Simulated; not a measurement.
# V2N(OH)2 MXene bilayer (AA) in a perpendicular field, part 3 of 4

What dipole does a perpendicular field induce in the V2N(OH)2 MXene bilayer (AA)? A positive field points along +c.

Plane-wave DFT, PBE-D3(BJ), built-in PAW.

So far, work function, upper face (eV): step 3 (atoms held, field 0) 2.03.

**6. Atoms held, field 0.1 V/Å**

input.yaml reads:

```yaml
crystal:
  lattice:
    - [3.0351112002, 0.0, 0.0]
    - [-1.5175556001, 2.6284834027, 0.0]
    - [0.0, 0.0, 31.3255998918]
  atoms:
    - { symbol: H, position: [0.3333333333, 0.6666666667, 0.2873049529] }
    - { symbol: O, position: [0.3333333333, 0.6666666667, 0.3183193962], spin: 0.01 }
    - { symbol: V, position: [0.6666666667, 0.3333333333, 0.3574645307], spin: 0.8 }
    - { symbol: "N", position: [0.0, 0.0, 0.3887450582] }
    - { symbol: V, position: [0.3333333333, 0.6666666667, 0.4194829356], spin: -0.81 }
    - { symbol: O, position: [0.6666666667, 0.3333333333, 0.4594888317], spin: -0.01 }
    - { symbol: H, position: [0.6666666667, 0.3333333333, 0.4905359201] }
    - { symbol: H, position: [0.3333333333, 0.6666666667, 0.5094640919] }
    - { symbol: O, position: [0.3333333333, 0.6666666667, 0.5405111804], spin: 0.01 }
    - { symbol: V, position: [0.6666666667, 0.3333333333, 0.5805170748], spin: 0.81 }
    - { symbol: "N", position: [0.0, 0.0, 0.611254952] }
    - { symbol: V, position: [0.3333333333, 0.6666666667, 0.6425354772], spin: -0.8 }
    - { symbol: O, position: [0.6666666667, 0.3333333333, 0.6816806047], spin: -0.01 }
    - { symbol: H, position: [0.6666666667, 0.3333333333, 0.7126950471] }
magnetization:
  spin_polarized: true
kpoints:
  mp_grid: { grid: [18, 18, 1] }
  band_path:
    path: [[0, 0, 0], [0.5, 0, 0], [0.33333333, 0.33333333, 0], [0, 0, 0]]
    npoints: 16
hamiltonian:
  xc: pbe
  dispersion: d3bj
scf:
  occupations: { method: fermi_dirac, width: 0.05 }
  convergence: { dr2_threshold: 1.0e-10 }
efield:
  axis: 3
  dipole_correction: true
  ramp_position: 0.9365
  ramp_width: 0.1271
  amplitude: 0.1
output:
  write_potential: true
  write_density: true
  volumetric_format: npy
```

Launch:

```bash
$ dft run input.yaml --threads 4 --pin off --max-ram 12288MiB --backend cpu --events-out ev --progress --plain --runs-dir out
```

Numbers of over 12 decimals in the logs are rounded to 6 here.

Log:

```text
[...]
Crystal: 14 atoms, lattice volume = 249.907 Å³
Basis set: ecut = 420 eV, 4821 PW (Γ)
Bands: 61, of which v1, the nominal top of the filled ones, is band 45 counted from 1 (44 counted from 0)
Symmetry: 6 space group operations
k-points: 37 of 324 (time reversal used)
[...]
Starting moments: Σ|m| = 3.26 μB on 8 of 14 sites
[...]
k-point 1 ↑: bands = [... 41 lower, 3.1850, 3.2602, 3.2669, 4.2684, 4.3441, 4.6252, 4.7522, 5.5916, ... 12 higher]
  k-point 2 ↑: bands = [... 41 lower, 3.1042, 3.4270, 3.4381, 4.3079, 4.3555, 4.7784, 4.8617, 5.5035, ... 12 higher]
  k-point 36 ↓: bands = [... 41 lower, 3.8173, 3.9009, 3.9572, 4.1367, 4.1866, 5.7957, 5.8719, 5.8746, ... 12 higher]
[key lines of the parts left out:]
SCF converged after 27 iterations
Magnetization: 0.0014 μB (45.0007 up, 44.9993 down)
Free energy (F): -14760.409788 eV
Fermi energy:    4.729135 eV
Dipole field:    D = 0.064353 V/Å  (p = 0.088876 e·Å, saw-weighted, corrected)
```

Run time: 69 s. Hardware: 4 threads of Intel Xeon Platinum 8375C at 2.90GHz (Ice Lake), shared host; peak memory 1.6 GiB.

The dipole is 0.0889 e·Å.

**7. Atoms held, field 0.2 V/Å**

Changes to input.yaml since step 6:

```diff
@@ -38,3 +38,3 @@
   ramp_width: 0.1271
-  amplitude: 0.1
+  amplitude: 0.2
 output:
```

Log:

```text
[...]
Crystal: 14 atoms, lattice volume = 249.907 Å³
Basis set: ecut = 420 eV, 4821 PW (Γ)
Bands: 61, of which v1, the nominal top of the filled ones, is band 45 counted from 1 (44 counted from 0)
Symmetry: 6 space group operations
k-points: 37 of 324 (time reversal used)
[...]
Starting moments: Σ|m| = 3.26 μB on 8 of 14 sites
[...]
k-point 1 ↑: bands = [... 41 lower, 3.1718, 3.2468, 3.2536, 4.2552, 4.3316, 4.5881, 4.7570, 5.5783, ... 12 higher]
  k-point 2 ↑: bands = [... 41 lower, 3.0913, 3.4136, 3.4250, 4.2947, 4.3426, 4.7461, 4.8618, 5.4873, ... 12 higher]
  k-point 36 ↓: bands = [... 41 lower, 3.8031, 3.8869, 3.9426, 4.1228, 4.1724, 5.7823, 5.8584, 5.8606, ... 12 higher]
[key lines of the parts left out:]
SCF converged after 31 iterations
Magnetization: 0.0020 μB (45.0010 up, 44.9990 down)
Free energy (F): -14760.423121 eV
Fermi energy:    4.715606 eV
Dipole field:    D = 0.128746 V/Å  (p = 0.177807 e·Å, saw-weighted, corrected)
```

It took 76 s on 4 threads; peak memory 1.6 GiB; 4.9 min of CPU time.

The dipole is 0.178 e·Å.

**8. Atoms held, field 0.3 V/Å**

Changes to input.yaml since step 7:

```diff
@@ -36,6 +36,8 @@
   dipole_correction: true
-  ramp_position: 0.9365
-  ramp_width: 0.1271
-  amplitude: 0.2
+  ramp_position: 0.9342
+  ramp_width: 0.1316
+  amplitude: 0.3
 output:
+  dos: { projected: true, e_range: [-6, 5] }
+  bader: true
   write_potential: true
@@ -43 +45,2 @@
   volumetric_format: npy
+  elf: true
```

Log:

```text
[...]
Crystal: 14 atoms, lattice volume = 249.907 Å³
Basis set: ecut = 420 eV, 4821 PW (Γ)
Bands: 61, of which v1, the nominal top of the filled ones, is band 45 counted from 1 (44 counted from 0)
Symmetry: 6 space group operations
k-points: 37 of 324 (time reversal used)
[...]
Starting moments: Σ|m| = 3.26 μB on 8 of 14 sites
[...]
6      H      0.5476     0.0017    -0.0029
     7      H      0.5476     0.0017     0.0029
     8      O     -1.2587     0.0024     0.0417
     9      V      1.5285     0.0002     0.9935
    10      N     -1.6253     0.0008     0.0009
    11      V      1.5454     0.0003    -0.9706
    12      O     -1.2382     0.0022    -0.0432
    13      H      0.5139     0.0016    -0.0179
  estimated error of the sums over rays = 5.6e-4 e
[key lines of the parts left out:]
SCF converged after 26 iterations
Magnetization: 0.0012 μB (45.0006 up, 44.9994 down)
Free energy (F): -14760.445352 eV
Fermi energy:    4.690877 eV
Dipole field:    D = 0.193313 V/Å  (p = 0.266980 e·Å, saw-weighted, corrected)
```

Wall time 1.7 min (4 threads); peak memory 1.6 GiB; 6.8 min of CPU time.

The dipole is 0.267 e·Å.

**9. Response, atoms held**

This step: plane-wave DFT, PBE-D3(BJ), built-in PAW; response to a field along the normal, atoms held.

The dipoles give the slope, and the difference of two potentials shows where the field is screened.

This step gave:

- equivalent conductor thickness p/(ε₀AE): 20.17 Å
- distance between the outer atoms: 13.33 Å

Table of dipole of the cell by applied field:

| applied field (V/Å) | dipole of the cell (e·Å) |
| --- | --- |
| -0.050 | -0.0445 |
| 0.000 | -3.5e-7 |
| 0.050 | 0.0445 |
| 0.100 | 0.0889 |
| 0.200 | 0.178 |
| 0.300 | 0.267 |

Table of total moment by applied field:

| applied field (V/Å) | total moment (μB) |
| --- | --- |
| -0.050 | -7.1e-4 |
| 0.000 | -1.0e-7 |
| 0.050 | 7.1e-4 |
| 0.100 | 0.00135 |
| 0.200 | 0.00200 |
| 0.300 | 0.00116 |

Local field over the applied field, running mean. From the potentials at -0.05 and 0.05 V/Å; running mean over 2.5 Å. Table of local field over applied field by z:

| z (Å) | local field over applied field |
| --- | --- |
| 4.5 | 0.900 |
| 5.0 | 0.838 |
| 5.5 | 0.747 |
| 6.0 | 0.619 |
| 6.5 | 0.454 |
| 7.0 | 0.262 |
| 7.5 | 0.0675 |
| 8.0 | -0.0849 |
| 8.5 | -0.177 |
| 9.0 | -0.212 |
| 9.5 | -0.200 |
| 10.0 | -0.162 |
| 10.5 | -0.114 |
| 11.0 | -0.0766 |
| 11.5 | -0.0495 |
| 12.0 | -0.0265 |
| 12.5 | -0.00291 |
| 13.0 | 0.00236 |
| 13.5 | 0.00142 |
| 14.0 | 6.5e-4 |
| 14.5 | 7.5e-4 |
| 15.0 | 2.3e-4 |
| 15.5 | -1.6e-4 |
| 16.0 | -4.6e-5 |
| 16.5 | 4.0e-4 |
| 17.0 | 8.0e-4 |
| 17.5 | 7.5e-4 |
| 18.0 | 0.00196 |
| 18.5 | 0.00174 |
| 19.0 | -0.00899 |
| 19.5 | -0.0358 |
| 20.0 | -0.0566 |
| 20.5 | -0.0893 |
| 21.0 | -0.129 |
| 21.5 | -0.178 |
| 22.0 | -0.207 |
| 22.5 | -0.207 |
| 23.0 | -0.150 |
| 23.5 | -0.0392 |
| 24.0 | 0.133 |
| 24.5 | 0.331 |
| 25.0 | 0.515 |
| 25.5 | 0.668 |
| 26.0 | 0.783 |
| 26.5 | 0.863 |
| 27.0 | 0.915 |

The induced electron density oscillates, so the rows of the table below give means over windows of 1 Å about each position, cut where the curve ends. Its maxima inside the range that stand out by 2 % of the span (Å: e/Å³ per V/Å): 7.3: 0.00266, 9.7: 1.5e-4, 10.4: 8.1e-4, 12.6: 1.1e-4, 18.1: 9.0e-5, 20.2: 0.0016, 21.3: 0.00170, 22.2: 0.00147. Its minima: 9.1: -0.00147, 10.0: -0.00170, 11.2: -0.0016, 13.2: -9.0e-5, 18.7: -1.1e-4, 20.9: -8.1e-4, 21.6: -1.5e-4, 24.1: -0.00266.

Electrons, planar mean, per unit field. The induced electron density by z; means over each step:

| z (Å) | induced electron density (e/Å³ per V/Å) |
| --- | --- |
| 5 | 7.3e-4 |
| 6 | 0.00161 |
| 7 | 0.00252 |
| 8 | 0.00197 |
| 9 | -7.7e-4 |
| 10 | -3.2e-4 |
| 11 | -5.4e-4 |
| 12 | -1.3e-4 |
| 13 | 6.9e-6 |
| 14 | 1.0e-5 |
| 15 | 7.2e-6 |
| 16 | -3.8e-6 |
| 17 | -1.1e-5 |
| 18 | 2.1e-5 |
| 19 | -1.8e-5 |
| 20 | 7.9e-4 |
| 21 | 1.5e-4 |
| 22 | 7.7e-4 |
| 23 | -0.00110 |
| 24 | -0.00259 |
| 25 | -0.00196 |
| 26 | -9.6e-4 |
| 27 | -4.6e-4 |

By hand: between -0.05 and 0.05 V/Å the dipole changes by 0.08897 e·Å, a slope of 0.8897 e·Å²/V. A perfect conductor of thickness t has p = ε₀AEt, so t = 180.95 × 0.8897 / 7.978 = 20.18 Å (e/ε₀ = 180.95 V·Å, A in Å²).

The induced dipole is that of a conductor 20.17 Å thick.

**10. Field on, atoms free, field 0.1 V/Å**

This step: plane-wave DFT, PBE-D3(BJ), built-in PAW.

Now the atoms may follow the field. A weak field makes forces of meV/Å to tens of meV/Å, so the force tolerance is set well below the usual one.

Changes to input.yaml since step 8:

```diff
@@ -23,6 +23,3 @@
 kpoints:
-  mp_grid: { grid: [18, 18, 1] }
-  band_path:
-    path: [[0, 0, 0], [0.5, 0, 0], [0.33333333, 0.33333333, 0], [0, 0, 0]]
-    npoints: 16
+  mp_grid: { grid: [12, 12, 1] }
 hamiltonian:
@@ -36,8 +33,9 @@
   dipole_correction: true
-  ramp_position: 0.9342
-  ramp_width: 0.1316
-  amplitude: 0.3
+  ramp_position: 0.9365
+  ramp_width: 0.1271
+  amplitude: 0.1
+relax:
+  f_tol: 0.001
+  max_steps: 60
 output:
-  dos: { projected: true, e_range: [-6, 5] }
-  bader: true
   write_potential: true
@@ -45,2 +43 @@
   volumetric_format: npy
-  elf: true
```

Log:

```text
[...]
Crystal: 14 atoms, lattice volume = 249.907 Å³
Basis set: ecut = 420 eV, 4821 PW (Γ), exchange–correlation on 48×48×432 points (8 copies of the dense FFT grid, shifted against one another)
Bands: 61, of which v1, the nominal top of the filled ones, is band 45 counted from 1 (44 counted from 0)
Symmetry: 6 space group operations
k-points: 19 of 144 (time reversal used)
[...]
Starting moments: Σ|m| = 3.26 μB on 8 of 14 sites
[...]
SCF iter   1: F=—  HF=-14750.974627 eV  |F-HF|=—  |Δ(HF+E_count)|=         —  Δρ=5.19e-2 (↑5.19e-2 ↓5.19e-2)  dr2=4.66e1  dr2_m=7.22e-2  M=-0.000 μB ∫|m|=2.705 μB  β_m=0.30  ethr=3.10e-3  p=0.063 e·Å  D=4.56e-2 V/Å  ΔV_dip=-1.43 eV  dr2_dipole=5.61e-4  V_vac-E_F(+/−)=6.59/5.34 eV  ⟨swp⟩=8.0  Hψ=10438  notcnv=0  defer=44
[...]
SCF iter  66: F=-14760.411333 eV  HF=-14760.411333 eV  |F-HF|=2.76e-10  |Δ(HF+E_count)|=   1.25e-9  Δρ=1.03e-7 (↑1.03e-7 ↓9.06e-8)  dr2=6.52e-11  dr2_m=1.79e-11  M=0.004 μB ∫|m|=4.307 μB  ethr=1.00e-12  p=0.089 e·Å  D=6.46e-2 V/Å  ΔV_dip=-2.02 eV  dr2_dipole=2.17e-12  V_vac-E_F(+/−)=2.34/1.69 eV  ⟨swp⟩=5.5  Hψ=11466  notcnv=0
[...]
SCF 1 converged in 66 iterations: F = -14760.411333 eV  dr2 = 6.52e-11
[...]
relax step   1: F+E_penalty+E_count = -14760.41133327 eV  Δ(F+E_penalty+E_count) = +0.000e0 eV  max|allowed force component| = 2.791e-2 eV/Å  Δτ_max = 0.0000 Å  (66 SCF iters, accepted)
[...]
SCF iter  25: F=-14760.411360 eV  HF=-14760.411360 eV  |F-HF|=1.82e-11  |Δ(HF+E_count)|=  1.46e-11  Δρ=3.24e-8 (↑3.16e-8 ↓3.24e-8)  dr2=2.88e-11  dr2_m=2.67e-13  M=0.005 μB ∫|m|=4.307 μB  ethr=1.00e-12  p=0.090 e·Å  D=6.49e-2 V/Å  ΔV_dip=-2.03 eV  dr2_dipole=3.77e-12  V_vac-E_F(+/−)=2.33/1.69 eV  ⟨swp⟩=4.6  Hψ=9256  notcnv=0
[...]
SCF 2 converged in 25 iterations: F = -14760.411360 eV  dr2 = 2.88e-11
relax step   2: F+E_penalty+E_count = -14760.41135975 eV  Δ(F+E_penalty+E_count) = -2.648e-5 eV  max|allowed force component| = 1.099e-2 eV/Å  Δτ_max = 0.0010 Å  (25 SCF iters, accepted)
SCF iter   1: F=—  HF=-14760.411144 eV  |F-HF|=—  |Δ(HF+E_count)|=         —  Δρ=3.75e-5 (↑3.75e-5 ↓3.53e-5)  dr2=1.44e-5  dr2_m=4.16e-7  M=0.004 μB ∫|m|=4.307 μB  β_m=1.00  ethr=2.47e-7  p=0.090 e·Å  D=6.49e-2 V/Å  ΔV_dip=-2.03 eV  dr2_dipole=4.80e-6  V_vac-E_F(+/−)=2.34/1.69 eV  ⟨swp⟩=3.4  Hψ=4247  notcnv=0  defer=123
[...]
SCF iter  19: F=-14760.411367 eV  HF=-14760.411367 eV  |F-HF|=2.86e-10  |Δ(HF+E_count)|=  3.46e-11  Δρ=7.24e-8 (↑4.44e-8 ↓7.24e-8)  dr2=7.73e-11  dr2_m=4.85e-12  M=0.004 μB ∫|m|=4.307 μB  ethr=1.00e-12  p=0.090 e·Å  D=6.50e-2 V/Å  ΔV_dip=-2.04 eV  dr2_dipole=2.18e-11  V_vac-E_F(+/−)=2.33/1.70 eV  ⟨swp⟩=5.2  Hψ=10311  notcnv=0
[...]
SCF 3 converged in 19 iterations: F = -14760.411367 eV  dr2 = 7.73e-11
relax step   3: F+E_penalty+E_count = -14760.41136654 eV  Δ(F+E_penalty+E_count) = -6.791e-6 eV  max|allowed force component| = 4.215e-3 eV/Å  Δτ_max = 0.0005 Å  (19 SCF iters, accepted)
[...]
relax step   4: F+E_penalty+E_count = -14760.41136806 eV  Δ(F+E_penalty+E_count) = -1.516e-6 eV  max|allowed force component| = 1.265e-3 eV/Å  Δτ_max = 0.0005 Å  (17 SCF iters, accepted)
SCF iter   1: F=—  HF=-14760.411153 eV  |F-HF|=—  |Δ(HF+E_count)|=         —  Δρ=2.25e-5 (↑2.22e-5 ↓2.25e-5)  dr2=3.76e-6  dr2_m=1.30e-7  M=0.003 μB ∫|m|=4.307 μB  β_m=1.00  ethr=3.87e-8  p=0.090 e·Å  D=6.51e-2 V/Å  ΔV_dip=-2.04 eV  dr2_dipole=3.20e-8  V_vac-E_F(+/−)=2.33/1.70 eV  ⟨swp⟩=2.1  Hψ=4231  notcnv=0  defer=123
[...]
SCF iter  13: F=-14760.411368 eV  HF=-14760.411368 eV  |F-HF|=2.84e-10  |Δ(HF+E_count)|=  3.27e-11  Δρ=9.49e-8 (↑9.49e-8 ↓8.17e-8)  dr2=3.86e-11  dr2_m=1.63e-11  M=0.003 μB ∫|m|=4.307 μB  ethr=1.00e-12  p=0.090 e·Å  D=6.51e-2 V/Å  ΔV_dip=-2.04 eV  dr2_dipole=6.88e-12  V_vac-E_F(+/−)=2.33/1.70 eV  ⟨swp⟩=6.7  Hψ=10101  notcnv=0
[...]
SCF 5 converged in 13 iterations: F = -14760.411368 eV  dr2 = 3.86e-11
relax step   5: F+E_penalty+E_count = -14760.41136816 eV  Δ(F+E_penalty+E_count) = -1.068e-7 eV  max|allowed force component| = 4.405e-4 eV/Å  Δτ_max = 0.0003 Å  (13 SCF iters, accepted)
[...]
the band table was solved once a step of the walk had ended and its energy, with any forces and stress, was formed, with the checks that follow a solve (12412 applications of the Hamiltonian). They found nothing against the state; the energy, forces and stress were not computed again (output.eigenvalues in the input reference)
[...]
SCF converged after 13 iterations
Stability not checked: this state was not tested for a lower state beside it, because the mixer in use, unlike msr1, does not test its closes by its own steps (another_mixer; see scf.mixing.algorithm and scf.lower_state_search)
Magnetization: 0.0031 μB (45.0016 up, 44.9984 down)
Absolute magnetization: 4.3060 μB (∫|ρ↑−ρ↓|, with the PAW one-centre terms)
[...]
Per-site moments (μB) at R_I (Å): [(0.0025982, 0.400869), (0.00603213, 0.400869), (0.793123, 0.828348), (0.000493446, 0.824664), (-0.810317, 0.824664), (-0.00664575, 0.401186), (-0.00197258, 0.401186), (0.00198103, 0.401196), (0.00663921, 0.401196), (0.812323, 0.824902), (-0.000220774, 0.824902), (-0.798244, 0.827962), (-0.00589829, 0.400622), (-0.00255711, 0.400622)]
Free energy (F): -14760.411368 eV
[...]
Internal energy: -14760.348501 eV  (E = F + TS)
E sigma→0 (E₀):  -14760.379934 eV
Entropy (-TS):   -0.062868 eV (-4.491 meV/atom)
Fermi energy:    4.727640 eV
Dipole field:    D = 0.065083 V/Å  (p = 0.089885 e·Å, saw-weighted, corrected)
Work function:   not extracted (applied field tilts the vacuum); planar V_es + V_field profile in the machine report
[...]
--- Forces (eV/Å), atoms counted from 1 ---
  atom   1  H      0.00000000     0.00000000    -0.00010790
  atom   2  O      0.00000000     0.00000000     0.00000553
  atom   3  V     -0.00000000    -0.00000000     0.00015547
  atom   4  N      0.00000000    -0.00000000    -0.00008526
  atom   5  V      0.00000000     0.00000000    -0.00003348
  atom   6  O      0.00000000    -0.00000000     0.00044153
  atom   7  H     -0.00000000    -0.00000000    -0.00022368
  atom   8  H      0.00000000     0.00000000    -0.00000454
  atom   9  O      0.00000000     0.00000000    -0.00013812
  atom  10  V      0.00000000    -0.00000000    -0.00012304
  atom  11  N      0.00000000     0.00000000    -0.00013282
  atom  12  V      0.00000000     0.00000000     0.00020475
  atom  13  O      0.00000000    -0.00000000     0.00009066
  atom  14  H      0.00000000    -0.00000000    -0.00003492
  max |Σ_I F_I| component: 1.42e-5 eV/Å
--- Band table (eV; the first three rows and the last of 38) ---
  k-point 0 ↑: bands = [... 41 lower, 3.1974, 3.2015, 3.2015, 4.2507, 4.3347, 4.5664, 4.7119, 5.5756, ... 12 higher]
  k-point 1 ↑: bands = [... 41 lower, 3.1546, 3.3325, 3.3416, 4.2856, 4.3468, 4.6839, 4.8063, 5.5504, ... 12 higher]
  k-point 2 ↑: bands = [... 41 lower, 2.9424, 3.6561, 3.6718, 4.3423, 4.3798, 4.9715, 5.0283, 5.5314, ... 12 higher]
  k-point 18 ↓: bands = [... 41 lower, 3.8171, 3.9004, 3.9551, 4.1367, 4.1865, 5.7956, 5.8718, 5.8727, ... 12 higher]
--- Relaxed structure (5 steps of the walk, 5 accepted, 0 SCFs on fresh bases) ---
  F+E_penalty+E_count = -14760.41136816 eV   max|allowed force component| = 4.405e-4 eV/Å
  atoms:
    - { symbol: H, position: [0.333333, 0.666667, 0.287330] }
    - { symbol: O, position: [0.333333, 0.666667, 0.318352] }
    - { symbol: V, position: [0.666667, 0.333333, 0.357443] }
    - { symbol: N, position: [0, 0, 0.388752] }
    - { symbol: V, position: [0.333333, 0.666667, 0.419473] }
    - { symbol: O, position: [0.666667, 0.333333, 0.459490] }
    - { symbol: H, position: [0.666667, 0.333333, 0.490537] }
    - { symbol: H, position: [0.333333, 0.666667, 0.509451] }
    - { symbol: O, position: [0.333333, 0.666667, 0.540499] }
    - { symbol: V, position: [0.666667, 0.333333, 0.580497] }
    - { symbol: N, position: [0, 0, 0.611256] }
    - { symbol: V, position: [0.333333, 0.666667, 0.642504] }
    - { symbol: O, position: [0.666667, 0.333333, 0.681706] }
    - { symbol: H, position: [0.666667, 0.333333, 0.712710] }
```

Run time: 2 min. Hardware: 4 threads; peak memory 1.1 GiB; 7.9 min of CPU time.

Hardly anything moved in the relaxation; the energy changed by under 0.2 meV an atom.

This step gave:

```
energy at zero smearing : -14760.3799 eV
dipole along the normal : 0.08988 e·Å
```

The relaxation took 5 steps and lowered the energy by 3.5e-5 eV; the largest force on the free atoms ends at 4.4e-4 eV/Å.

The dipole is 0.0899 e·Å.

**11. Relaxing in the field, field -0.1 V/Å**

The opposite sign, again from the field-free geometry; the difference of the two cancels what relaxes without a field.

Changes to input.yaml since step 10:

```diff
@@ -35,3 +35,3 @@
   ramp_width: 0.1271
-  amplitude: 0.1
+  amplitude: -0.1
 relax:
```

Log:

```text
[...]
Crystal: 14 atoms, lattice volume = 249.907 Å³
Basis set: ecut = 420 eV, 4821 PW (Γ), exchange–correlation on 48×48×432 points (8 copies of the dense FFT grid, shifted against one another)
Bands: 61, of which v1, the nominal top of the filled ones, is band 45 counted from 1 (44 counted from 0)
Symmetry: 6 space group operations
[...]
- { symbol: H, position: [0.333333, 0.666667, 0.509463] }
    - { symbol: O, position: [0.333333, 0.666667, 0.540510] }
    - { symbol: V, position: [0.666667, 0.333333, 0.580527] }
    - { symbol: N, position: [0, 0, 0.611248] }
    - { symbol: V, position: [0.333333, 0.666667, 0.642557] }
    - { symbol: O, position: [0.666667, 0.333333, 0.681648] }
    - { symbol: H, position: [0.666667, 0.333333, 0.712670] }
[key lines of the parts left out:]
SCF converged after 13 iterations
Magnetization: -0.0031 μB (44.9984 up, 45.0016 down)
Free energy (F): -14760.411368 eV
Fermi energy:    4.727748 eV
Dipole field:    D = -0.065082 V/Å  (p = -0.089884 e·Å, saw-weighted, corrected)
```

The job ended after 2.5 min (4 threads; peak memory 1.1 GiB).

No atom moved by 0.005 Å in the relaxation.

Numbers from this step:

| Property | Result |
| --- | --- |
| dipole along the normal | -0.08988 e·Å |

The relaxation took 5 steps and lowered the energy by 3.5e-5 eV; the largest force on the free atoms ends at 4.4e-4 eV/Å.

The dipole is -0.0899 e·Å.

(Part 3 of 4 ends here.)

[Logs are printed without paths, hosts, clocks, repeated set-up lines and the standing remarks that a program may print on its own settings, such as how far it seeks lower states.]

[Hosts, paths, dates, database ids (printed as entryN), source tags and the programs' standing remarks are cut or masked in the printed files.]

[Maps of the electrostatic potential energy from the program leave out the sawtooth potential of an applied field or a dipole correction, so their vacuum need not be flat; planar profiles and work functions include it.]
